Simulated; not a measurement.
## U and J of Ti in TiS2 in the CdI2 structure from cRPA

How strongly does the rest of the crystal screen the Ti shell of TiS2 in the CdI2 structure?

Calculated with an electronic-structure code; PBE, without spin polarisation; plane waves, no spin–orbit coupling.

### 1. The structure

It takes space group P-3m1 (No. 164, trigonal). The conventional cell has a = 3.407 Å, b = 3.407 Å, c = 5.559 Å, α = 90.00°, β = 90.00°, γ = 120.00°. Nearest to Ti lie 6 S at 2.42 Å. Nearest to S lie 3 Ti at 2.42 Å. CdI2 prototype, lattice guessed from radii. Farther neighbours and most contacts between anions are not listed.

As a file:

```cif
data_structure
_symmetry_space_group_name_H-M 'P-3m1'
_symmetry_Int_Tables_number 164
_cell_length_a 3.4068
_cell_length_b 3.4068
_cell_length_c 5.5588
_cell_angle_alpha 90.000
_cell_angle_beta 90.000
_cell_angle_gamma 120.000
_cell_volume 55.87
loop_
_atom_site_label
_atom_site_type_symbol
_atom_site_symmetry_multiplicity
_atom_site_Wyckoff_symbol
_atom_site_fract_x
_atom_site_fract_y
_atom_site_fract_z
_atom_site_occupancy
Ti1 Ti 1 a 0.00000 0.00000 0.00000 1
S1 S 2 d 0.33333 0.66667 0.25461 1
```

This cell was built for the study (CdI2 prototype, lattice guessed from radii), not taken from an experiment; the compound need not form in this structure.

The cell was relaxed beforehand under PBE with U = 1.95 eV on Ti d, ortho-atomic projectors, D3(BJ) dispersion, from parallel moments.

### 2. Ground state and band groups

Constrained RPA removes the screening that the model will treat itself, so the target bands must be set apart from the rest. This run gives the bands on the mesh of the screening.

input.yaml reads:

```yaml
crystal:
  lattice:
    - [3.406779893, 2.8155e-05, 0.0]
    - [-1.703414329, 2.950343855, 0.0]
    - [0.0, 0.0, 5.558832066]
  atoms:
    - { symbol: Ti, position: [0.0, 0.0, 0.0] }
    - { symbol: S, position: [0.333333333, 0.666666667, 0.254611762] }
    - { symbol: S, position: [0.666666667, 0.333333333, 0.745388238] }
kpoints:
  mp_grid: { grid: [5, 5, 3] }
hamiltonian:
  xc: pbe
scf:
  occupations: { method: fermi_dirac, width: 0.1 }
  n_extra_bands: 16
output:
  eigenvalues: true
  hubbard:
    sites: [{ species: Ti, l: d }, { species: S, l: p }]
    band_weights: true
  write_density: true
  write_potential: true
  elf: true
  volumetric_format: npy
magnetization:
  spin_polarized: false
```

Run with:

```sh
> dft run input.yaml --threads 4 --pin off --max-ram 8192MiB --backend cpu --events-out ev --progress --plain --runs-dir out
```

Numbers of over 12 decimals in the logs are rounded to 6 here.

The program printed:

```text
scf.n_extra_bands = 16 over 12 filled bands (N_el = 24.0): the run solves 28 bands
Engine: dft, aarch64-unknown-linux-gnu
Pseudopotentials: kind: paw
Pseudopotential: Ti, paw, valence charge 12, recommended cutoff 420 eV (normal), Ti.paw
Pseudopotential: S, paw, valence charge 6, recommended cutoff 420 eV (normal), S.paw
Functional definition: PBE
  parameter kappa = 0.804
  parameter beta = 0.066725
  exchange = pbe_x(kappa = kappa, mu = beta*pi^2/3)
  correlation = pbe_c(beta = beta)
Crystal: 3 atoms, lattice volume = 55.873 Å³
Basis set: ecut = 420 eV, 1099 PW (Γ)
Bands: 28, of which v1, the nominal top of the filled ones, is band 12 counted from 1 (11 counted from 0)
Symmetry: 12 space group operations
Space group: P-3m1 (ITA 164), of the structure as read, at distance tolerance 3.8e-5 Å
k-points: 12 of 75
Non-local potential: Ti, projectors of the file, l = 0: 3, l = 1: 2, l = 2: 3, l = 3: 1
Non-local potential: S, projectors of the file, l = 0: 2, l = 1: 2, l = 2: 2
PAW form: soft (Blöchl's): semilocal exchange-correlation on the pseudo side does not see the compensation charge
PAW one-centre angular grid: Ti, 590 points (default); XC on 64 Gauss nodes
PAW one-centre angular grid: S, 110 points (default); XC on 64 Gauss nodes
Initial density: superposition of atomic densities (neutral atoms: chi_scale 0, normalization atom), corrected by the library's trained network
Initial wavefunctions: pseudopotential atomic-orbital guess
Functional: x = pbe(κ = 0.804, μ = 0.219515), c = pbe(β = 0.066725)
SCF iter   1: F=—  HF=-4307.608484 eV  |F-HF|=—  |Δ(HF+E_count)|=         —  Δρ=3.38e-3  dr2=1.22e-2  ethr=1.77e-3  ⟨swp⟩=5.0  Hψ=1671  notcnv=0  defer=37
preconditioner: auto → Kerker (q_TF=auto, 2.370 Å⁻¹)  [metal: Δε(μ)=0.173 eV  Ē_g=13.845 eV  σ=0.100 eV  W_gap=0.40  n_scr=10 (ndim 8)  ℏωp=19.9 eV  f_vac=0.006  D(μ)=0.97/eV (n_scr^D=2)]
SCF iter   2: F=—  HF=-4307.607169 eV  |F-HF|=—  |Δ(HF+E_count)|=   1.32e-3  Δρ=1.90e-3  dr2=3.80e-3  ethr=5.07e-5  ⟨swp⟩=1.0  Hψ=432  notcnv=0  defer=44
SCF iter   3: F=—  HF=-4307.607030 eV  |F-HF|=—  |Δ(HF+E_count)|=   1.39e-4  Δρ=2.76e-4  dr2=1.44e-4  ethr=1.58e-5  ⟨swp⟩=1.0  Hψ=263  notcnv=0  defer=44
SCF iter   4: F=—  HF=-4307.607013 eV  |F-HF|=—  |Δ(HF+E_count)|=   1.72e-5  Δρ=1.20e-4  dr2=3.11e-5  ethr=5.98e-7  ⟨swp⟩=1.0  Hψ=263  notcnv=0  defer=44
SCF iter   5: F=—  HF=-4307.607011 eV  |F-HF|=—  |Δ(HF+E_count)|=   1.79e-6  Δρ=3.49e-5  dr2=1.46e-6  ethr=1.30e-7  ⟨swp⟩=1.9  Hψ=303  notcnv=0  defer=44
SCF iter   6: F=—  HF=-4307.607011 eV  |F-HF|=—  |Δ(HF+E_count)|=   2.80e-7  Δρ=1.22e-5  dr2=1.20e-7  ethr=6.07e-9  ⟨swp⟩=2.2  Hψ=340  notcnv=0  defer=44
SCF iter   7: F=-4307.607011 eV  HF=-4307.607011 eV  |F-HF|=5.37e-10  |Δ(HF+E_count)|=   4.57e-8  Δρ=3.31e-6  dr2=1.13e-8  ethr=4.17e-10  ⟨swp⟩=7.1  Hψ=1171  notcnv=0
SCF 1 converged in 7 iterations: F = -4307.607011 eV  dr2 = 1.13e-8
[...]
SCF converged after 7 iterations
Free energy (F): -4307.607011 eV
Harris-Foulkes:  -4307.607011 eV  (|F-HF|=5.37e-10)
Internal energy: -4307.573438 eV  (E = F + TS)
E sigma→0 (E₀):  -4307.590224 eV
Entropy (-TS):   -0.033574 eV (-11.191 meV/atom)
Fermi energy:    8.182708 eV
--- Per-component energies (eV) ---
  E_band       = -205.869384
  E_kinetic    = 485.833029
  E_local      = -1510.283643  (includes V_loc(G=0)·N_el)
  E_nonlocal   = 62.827805
  E_hartree    = 616.228272
  E_xc         = -292.642063
  E_vxc        = -298.087291  (∫ρ·V_xc dr)
  E_paw        = -2246.870963  (= ΣΔE_a)
  E_vpaw       = -178.613571  (= ΣTr[D̂ρ^β])
  E_aug_tail   = 0.000141  (compensation charges beyond the density's cutoff)
  E_ewald      = -1422.666015
  E_smearing   = -0.033574  (= −TS)
  E_closure    = 0.000000  (closes the sum)
  Σ components = -4307.607011   (vs F -4307.607011, Δ=0.00e0)
--- Band table (eV; the first three rows and the last of 12) ---
  k-point 0: bands = [... 8 lower, 5.3593, 8.2534, 8.2534, 8.3276, 8.6892, 8.6892, 9.1226, 11.6196, ... 12 higher]
  k-point 1: bands = [... 8 lower, 5.4031, 6.4758, 8.0802, 8.0802, 8.6720, 8.6720, 9.6758, 11.9041, ... 12 higher]
  k-point 2: bands = [... 8 lower, 5.4981, 5.9199, 7.1489, 7.7936, 8.7326, 9.5447, 9.6624, 11.4919, ... 12 higher]
  k-point 11: bands = [... 8 lower, 4.9152, 5.3118, 5.8531, 6.2884, 9.0198, 9.7794, 9.9124, 11.3310, ... 12 higher]
--- Occupation matrices: 3 shells (Löwdin-built; ε = 2.00e-2, provisional) ---
  Ti0 d_3D: site group D3d (-3m)
  Ti0 d_3D -      Tr n = 1.3623  λ = 0.193 0.205 0.205 0.379 0.379  [3× z2 0.33 (T2g 1.00) Eg(0.67) | 2× xz 0.34 (Eg 1.00) Eg(1.00)]
  S1 p_3P: site group C3v (3m)
  S1 p_3P -      Tr n = 2.2558  λ = 0.747 0.747 0.762  [3× z 0.33 E(0.67)]
  S2 p_3P: site group C3v (3m)
  S2 p_3P -      Tr n = 2.2558  λ = 0.747 0.747 0.762  [3× z 0.33 E(0.67)]
  Tr n, λ and their labels are of the run-group-symmetrised matrices; stabiliser: 24 of 24 elements of G0×{1,Θ} (closed), max defect 1.5e-15 at τ = 4.2e-3
```

Elapsed: 1.1 s, on 4 threads of Arm Neoverse V1, shared host; peak memory 0.31 GiB.

Reading the cycles: dr2 is the Hartree energy of the density residual (eV), the measure of convergence; HF is the Harris–Foulkes estimate of the energy, which meets the free energy F at convergence.

Groups of bands that stay apart from their neighbours at every point of the mesh, lie near the Fermi energy and have the count of the wanted orbitals are tried as targets.

Valence density in the ac plane at fractional y = 0.000, with atoms of Ti within 0.2 Å of it. It is the smooth field of the valence electrons, not physical close to the nuclei.

Values in units of 1e0 e/Å³, 22 rows by 14 columns, each cell a mean:
```
9.0 7.5 4.2 1.2 0.3 0.2 0.2 0.2 0.2 0.2 0.4 1.8 4.9 8.0
5.5 4.3 2.2 0.7 0.3 0.2 0.2 0.2 0.2 0.2 0.3 1.0 2.6 4.6
1.8 1.4 0.8 0.4 0.3 0.3 0.3 0.3 0.3 0.3 0.3 0.4 0.9 1.5
0.4 0.3 0.3 0.3 0.3 0.4 0.4 0.4 0.4 0.4 0.3 0.3 0.3 0.3
0.1 0.1 0.2 0.2 0.3 0.4 0.5 0.5 0.5 0.4 0.3 0.2 0.2 0.1
0.1 0.1 0.1 0.2 0.3 0.4 0.5 0.5 0.4 0.4 0.3 0.2 0.1 0.1
0.1 0.1 0.1 0.2 0.2 0.3 0.4 0.4 0.4 0.3 0.2 0.1 0.1 0.1
0.0 0.1 0.1 0.1 0.2 0.2 0.3 0.3 0.3 0.2 0.1 0.1 0.1 0.0
0.0 0.0 0.0 0.1 0.1 0.1 0.2 0.2 0.2 0.1 0.1 0.1 0.0 0.0
0.0 0.0 0.0 0.0 0.1 0.1 0.1 0.1 0.1 0.1 0.1 0.0 0.0 0.0
0.0 0.0 0.0 0.0 0.0 0.1 0.1 0.1 0.1 0.1 0.0 0.0 0.0 0.0
0.0 0.0 0.0 0.0 0.1 0.1 0.1 0.1 0.1 0.1 0.1 0.0 0.0 0.0
0.0 0.0 0.0 0.1 0.1 0.1 0.1 0.2 0.1 0.1 0.1 0.1 0.0 0.0
0.0 0.0 0.1 0.1 0.1 0.2 0.2 0.3 0.2 0.2 0.1 0.1 0.1 0.0
0.1 0.1 0.1 0.1 0.2 0.3 0.4 0.4 0.3 0.3 0.2 0.1 0.1 0.1
0.1 0.1 0.1 0.2 0.3 0.4 0.4 0.5 0.4 0.4 0.3 0.2 0.1 0.1
0.1 0.1 0.2 0.2 0.3 0.4 0.5 0.5 0.5 0.4 0.3 0.2 0.2 0.1
0.2 0.2 0.2 0.3 0.3 0.4 0.4 0.5 0.4 0.4 0.3 0.2 0.2 0.2
1.2 1.0 0.6 0.3 0.3 0.3 0.3 0.4 0.3 0.3 0.3 0.4 0.6 1.0
4.7 3.6 1.9 0.6 0.3 0.3 0.3 0.3 0.3 0.3 0.3 0.8 2.2 3.9
8.5 7.0 3.9 1.1 0.3 0.2 0.2 0.2 0.2 0.2 0.4 1.6 4.5 7.5
9.9 8.6 5.1 1.5 0.3 0.2 0.2 0.2 0.2 0.2 0.5 2.2 5.9 9.1
```
Columns run along a (3.4 Å), rows up along c (5.6 Å). Atoms in or near the plane, at fractional coordinates: Ti at (0.00, 0.00).

ELF in the ac plane at fractional y = 0.000, with atoms of Ti within 0.2 Å of it. It is the smooth field of the valence electrons, not physical close to the nuclei.

Values, 22 rows by 14 columns, each cell a mean:
```
0.20 0.43 0.62 0.39 0.12 0.15 0.27 0.31 0.25 0.13 0.15 0.47 0.60 0.38
0.55 0.60 0.54 0.26 0.16 0.31 0.46 0.51 0.44 0.28 0.15 0.33 0.57 0.59
0.43 0.39 0.27 0.17 0.31 0.54 0.65 0.68 0.64 0.50 0.26 0.18 0.30 0.40
0.11 0.10 0.12 0.27 0.54 0.70 0.76 0.76 0.75 0.69 0.47 0.21 0.11 0.10
0.05 0.08 0.18 0.44 0.67 0.77 0.79 0.79 0.79 0.76 0.63 0.37 0.16 0.07
0.07 0.11 0.24 0.48 0.69 0.77 0.79 0.80 0.79 0.76 0.65 0.42 0.20 0.10
0.07 0.10 0.21 0.43 0.64 0.74 0.78 0.79 0.77 0.73 0.60 0.37 0.18 0.09
0.05 0.07 0.14 0.31 0.51 0.64 0.71 0.72 0.70 0.63 0.47 0.26 0.12 0.06
0.02 0.03 0.07 0.16 0.30 0.42 0.49 0.52 0.48 0.40 0.27 0.13 0.06 0.03
0.01 0.02 0.03 0.06 0.11 0.16 0.20 0.22 0.20 0.16 0.10 0.05 0.03 0.01
0.01 0.01 0.02 0.03 0.05 0.06 0.08 0.08 0.07 0.06 0.04 0.02 0.01 0.01
0.01 0.01 0.03 0.05 0.09 0.13 0.16 0.17 0.15 0.12 0.08 0.04 0.02 0.01
0.02 0.03 0.06 0.14 0.26 0.37 0.44 0.46 0.43 0.35 0.23 0.11 0.05 0.03
0.04 0.06 0.12 0.27 0.47 0.61 0.67 0.69 0.66 0.59 0.43 0.23 0.11 0.05
0.07 0.10 0.19 0.41 0.61 0.72 0.77 0.78 0.76 0.71 0.57 0.35 0.17 0.09
0.07 0.11 0.24 0.48 0.68 0.76 0.79 0.80 0.79 0.76 0.64 0.42 0.21 0.10
0.05 0.09 0.20 0.45 0.68 0.77 0.79 0.80 0.79 0.76 0.64 0.38 0.17 0.07
0.07 0.07 0.12 0.31 0.59 0.73 0.77 0.78 0.77 0.72 0.53 0.25 0.11 0.07
0.35 0.31 0.21 0.18 0.36 0.58 0.68 0.70 0.67 0.55 0.30 0.17 0.23 0.32
0.57 0.59 0.50 0.24 0.18 0.35 0.50 0.54 0.48 0.31 0.16 0.30 0.53 0.59
0.28 0.48 0.62 0.37 0.12 0.18 0.30 0.34 0.28 0.15 0.15 0.45 0.61 0.43
0.04 0.28 0.59 0.42 0.11 0.11 0.20 0.24 0.18 0.10 0.16 0.51 0.55 0.19
```
Columns run along a (3.4 Å), rows up along c (5.6 Å). Atoms in or near the plane, at fractional coordinates: Ti at (0.00, 0.00).

### 3. Target: d shell with ligand p, bands v6 to c5 (loose bound)

With the ligand bands in the model the orbitals are more compact and transitions between ligand and shell no longer screen. The screening is solved for all empty bands at once, to a loose bound.

input.yaml, the sections that differ from step 2:

```yaml
output:
  eigenvalues: true
  crpa:
    kmesh: [5, 5, 3]
    target_bands: [v6, c5]
    projections: [{ species: Ti, l: d }, { species: S, l: p }]
    accuracy: low
# crystal, kpoints, hamiltonian, scf, magnetization: as in step 2
```

The program printed:

```text
[...]
Crystal: 3 atoms, lattice volume = 55.873 Å³
Basis set: ecut = 420 eV, 1099 PW (Γ)
Bands: 28, of which v1, the nominal top of the filled ones, is band 12 counted from 1 (11 counted from 0)
Symmetry: 12 space group operations
[...]
k-points: 12 of 75
[...]
SCF iter   1: F=—  HF=-4307.608483 eV  |F-HF|=—  |Δ(HF+E_count)|=         —  Δρ=3.38e-3  dr2=1.22e-2  ethr=1.77e-3  ⟨swp⟩=5.0  Hψ=1671  notcnv=0  defer=37
[...]
SCF iter   7: F=-4307.607011 eV  HF=-4307.607011 eV  |F-HF|=5.16e-10  |Δ(HF+E_count)|=   4.57e-8  Δρ=3.31e-6  dr2=1.12e-8  ethr=4.17e-10  ⟨swp⟩=7.1  Hψ=1171  notcnv=0
SCF 1 converged in 7 iterations: F = -4307.607011 eV  dr2 = 1.12e-8
[...]
NSCF: frozen V_eff on 12 k-points
[...]
cRPA screening: q 1/75
cRPA screening: q 2/75
cRPA screening: q 4/75
cRPA screening: q 6/75 (q-point 5)
cRPA screening: q 8/75 (q-point 6)
cRPA screening: q 10/75 (q-point 7)
cRPA screening: q 12/75 (q-point 8)
cRPA screening: q 14/75 (q-point 9)
cRPA screening: q 16/75
cRPA screening: q 18/75 (q-point 17)
cRPA screening: q 20/75 (q-point 18)
cRPA screening: q 22/75 (q-point 19)
[...]
cRPA screening: q 68/75 (q-point 42)
cRPA screening: q 70/75 (q-point 43)
cRPA screening: q 72/75 (q-point 44)
cRPA screening: q 74/75 (q-point 45)
SCF converged after 7 iterations
Free energy (F): -4307.607011 eV
[...]
Internal energy: -4307.573438 eV  (E = F + TS)
E sigma→0 (E₀):  -4307.590224 eV
Entropy (-TS):   -0.033574 eV (-11.191 meV/atom)
Fermi energy:    8.182708 eV
[...]
--- Band table (eV; the first three rows and the last of 12) ---
  k-point 0: bands = [... 8 lower, 5.3593, 8.2534, 8.2534, 8.3276, 8.6892, 8.6892, 9.1226, 11.6196, ... 12 higher]
  k-point 1: bands = [... 8 lower, 5.4031, 6.4758, 8.0802, 8.0802, 8.6720, 8.6720, 9.6758, 11.9041, ... 12 higher]
  k-point 2: bands = [... 8 lower, 5.4981, 5.9199, 7.1489, 7.7936, 8.7326, 9.5447, 9.6624, 11.4919, ... 12 higher]
  k-point 11: bands = [... 8 lower, 4.9152, 5.3118, 5.8531, 6.2884, 9.0198, 9.7794, 9.9124, 11.3310, ... 12 higher]
--- cRPA (band scheme, projected local orbitals): target bands 7..17 (1-based), 11 Wannier function(s), 5×5×3 mesh, 34 bands' worth read of 39 solved, ecut_chi 136.0 eV, v(q+G=0) probe_charge, pair densities all_electron ---
  χ-basis size per q: N_G = 196..214
  window electrons = 12.0000, filled by tetrahedron_uncorrected; constrained ε̄⁻¹(q = 0, 0) head = 0.416198; min gauge Gram eig = 0.7169
  Kanamori averages over each shell's own Wannier functions (sites counted from 0, functions from 1):
  Each shell's averages of U are screened by what lies outside the whole window alone: parameters of one model of all the shells.
    Site 0, 3D, 5 of 5 d orbitals (Wannier functions 1, 2, 3, 4, 5; wannier90's mr 1, 2, 3, 4, 5):
      screened: U = 8.7572 eV, U' = 7.8157 eV, J = 0.4762 eV
      screened, to within: U = 2.1e-1 eV, U' = 2.1e-1 eV, J = 7.1e-3 eV
      bare: V = 17.0028 eV, V' = 15.8383 eV, J = 0.5879 eV
    Site 1, 3P, 3 of 3 p orbitals (Wannier functions 6, 7, 8; wannier90's mr 1, 2, 3):
      screened: U = 6.0360 eV, U' = 5.1050 eV, J = 0.4651 eV
      screened, to within: U = 8.0e-2 eV, U' = 8.0e-2 eV, J = 7.9e-3 eV
      bare: V = 12.5283 eV, V' = 11.1501 eV, J = 0.6890 eV
    Site 2, 3P, 3 of 3 p orbitals (Wannier functions 9, 10, 11; wannier90's mr 1, 2, 3):
      screened: U = 6.0360 eV, U' = 5.1050 eV, J = 0.4651 eV
      screened, to within: U = 8.0e-2 eV, U' = 8.0e-2 eV, J = 7.9e-3 eV
      bare: V = 12.5283 eV, V' = 11.1501 eV, J = 0.6890 eV
  Hermiticity witness max|P − P†| over intra, direct and exchange elements: 8.88e-15 eV (screened), 2.78e-17 eV (bare)
  Reality witness max|Im| over intra, direct and exchange elements: 2.43e-14 eV (screened), 3.16e-16 eV (bare)
```

Run time: 3.1 min. Hardware: 4 threads; peak memory 0.55 GiB.

On average 43 % of these bands' weight lies on the d shell and 51 % on ligand p.

crpa.toml:

```text
format = "dft-crpa/5"
scheme = "band"
gauge = "projected_orbitals"
pair_densities = "all_electron"
channels = "unpolarised"
target_bands = [7, 17] # 1-based inclusive; [v6, c5]
n_wann = 11
kmesh = [5, 5, 3]
coulomb_singularity = "probe_charge" # how the value at q + G = 0 is made
n_bands = 34 # of the sum over states
n_bands_solved = 39 # n_bands and the guard bands above it
multiplets_cut = [] # where n_bands ends inside a multiplet, whose members the sum reads at an even weight
ecut_chi_ev = 136.0 # of the sum over states
n_g_chi_min = 196 # of the sum over states
n_g_chi_max = 214 # of the sum over states
occupation_method = "tetrahedron_uncorrected" # the fill of the pass's bands
window_electrons = 11.999999999999995
eps_inv_head = 0.41619818111633733 # over all bands where the run has bounds, under no bound itself
head_ev = 1.0630162793553988 # what the value at q + G = 0 adds to the screened u_ev, u_prime_ev and u_bar_ev
gauge_min_gram_eig = 0.7169017318343575
accuracy = "low"
bounded_pairs = "on_site"
relative_bound_asked = 0.05 # of a bounded pair's interaction with itself less a negative term about q + G = 0
relative_bound = 0.03610503824163936 # the widest that a transfer ended at; inf where a lower bound tells none
atom_cut_share = 0.011976366631426592 # the most of relative_bound that the cut of the atoms' weakest response takes off q + G = 0
n_iterations_per_q = [1, 1, 1, 1, 1, 1, 1, 1, 1, 1, 1, 1, 1, 1, 1, 1, 1, 1, 1, 1, 1, 1, 1, 1, 1, 1, 1, 1, 1, 1, 1, 1, 1, 1, 1, 1, 1, 1, 1, 1, 1, 1, 1, 1, 1, 1, 1, 1, 1, 1, 1, 1, 1, 1, 1, 1, 1, 1, 1, 1, 1, 1, 1, 1, 1, 1, 1, 1, 1, 1, 1, 1, 1, 1, 1] # Sternheimer iterations of each transfer, or of the one that it is turned from
solved_q = [0, 1, 3, 4, 5, 6, 7, 8, 15, 16, 17, 18, 19, 20, 21, 22, 23, 24, 25, 26, 27, 28, 29, 30, 31, 32, 33, 34, 35, 36, 37, 38, 39, 40, 41, 42, 43, 44] # counted from 0 in that order: the transfers that were solved themselves
n_responses = 1983 # of points of the mesh and spins, over the transfers in solved_q
omitted_band_gap_ev = 19.888969435541664 # the levels above the bands read over the highest of their spin channel that holds electrons, at the least
largest_band_residual_ev = 1.8040370530126543e-6
dielectric_floor = 0.9724743726280146 # under the dielectric matrices' eigenvalues off q + G = 0

[[shells]]
site = 0 # counted from 0, as a deck's `site` is
l = "d"
label = "3D" # of the pseudo-atomic shell
wannier_functions = [1, 2, 3, 4, 5] # counted from 1, as the tensor files' indices are
mr = [1, 2, 3, 4, 5] # each function's real harmonic by wannier90's number, 1 to 2l+1, in the order of wannier_functions

[shells.screened]
u_ev = 8.757208212826717
u_prime_ev = 7.815688444667943
j_ev = 0.47621081193096526

[shells.screened_half_width]
u_ev = 0.20958611886261064
u_prime_ev = 0.20940395693755504
j_ev = 0.007014218288608124

[shells.bare]
v_ev = 17.00279632433506
v_prime_ev = 15.83829162159303
j_ev = 0.5878817229375877

[[shells]]
site = 1 # counted from 0, as a deck's `site` is
l = "p"
label = "3P" # of the pseudo-atomic shell
wannier_functions = [6, 7, 8] # counted from 1, as the tensor files' indices are
mr = [1, 2, 3] # each function's real harmonic by wannier90's number, 1 to 2l+1, in the order of wannier_functions

[shells.screened]
u_ev = 6.036007363015315
u_prime_ev = 5.105017517579483
j_ev = 0.46509900719257824

[shells.screened_half_width]
u_ev = 0.0792128609744331
u_prime_ev = 0.0792125025051041
j_ev = 0.007801532169960919

[shells.bare]
v_ev = 12.528344713293556
v_prime_ev = 11.150057057615276
j_ev = 0.6889534656149457

[[shells]]
site = 2 # counted from 0, as a deck's `site` is
l = "p"
label = "3P" # of the pseudo-atomic shell
wannier_functions = [9, 10, 11] # counted from 1, as the tensor files' indices are
mr = [1, 2, 3] # each function's real harmonic by wannier90's number, 1 to 2l+1, in the order of wannier_functions

[shells.screened]
u_ev = 6.03600735329453
u_prime_ev = 5.10501752243987
j_ev = 0.4650990079838337

[shells.screened_half_width]
u_ev = 0.07921285793513289
u_prime_ev = 0.0792124994601977
j_ev = 0.0078015041225924335

[shells.bare]
v_ev = 12.528344713293556
v_prime_ev = 11.15005705761527
j_ev = 0.6889534656149457
```

| shell | U (eV) | U′ (eV) | J (eV) | bare U (eV) | bare J (eV) |
| --- | --- | --- | --- | --- | --- |
| Ti1 d | 8.76 | 7.82 | 0.48 | 17.00 | 0.59 |
| S2 p | 6.04 | 5.11 | 0.47 | 12.53 | 0.69 |
| S3 p | 6.04 | 5.11 | 0.47 | 12.53 | 0.69 |

[end of part 1 of 2]

[Logs and program files are shortened in this print: banners, set-up blocks, solver, clock and traceback lines can be left out without a mark of their own.]

[Logs are printed without paths, hosts, clocks, repeated set-up lines and the standing remarks that a program may print on its own settings, such as how far it seeks lower states.]

[Hosts, paths, dates, database ids (printed as entryN), source tags and the programs' standing remarks are cut or masked in the printed files.]

[Where a cell is said to come from a database of computed structures, the database is the Materials Project.]
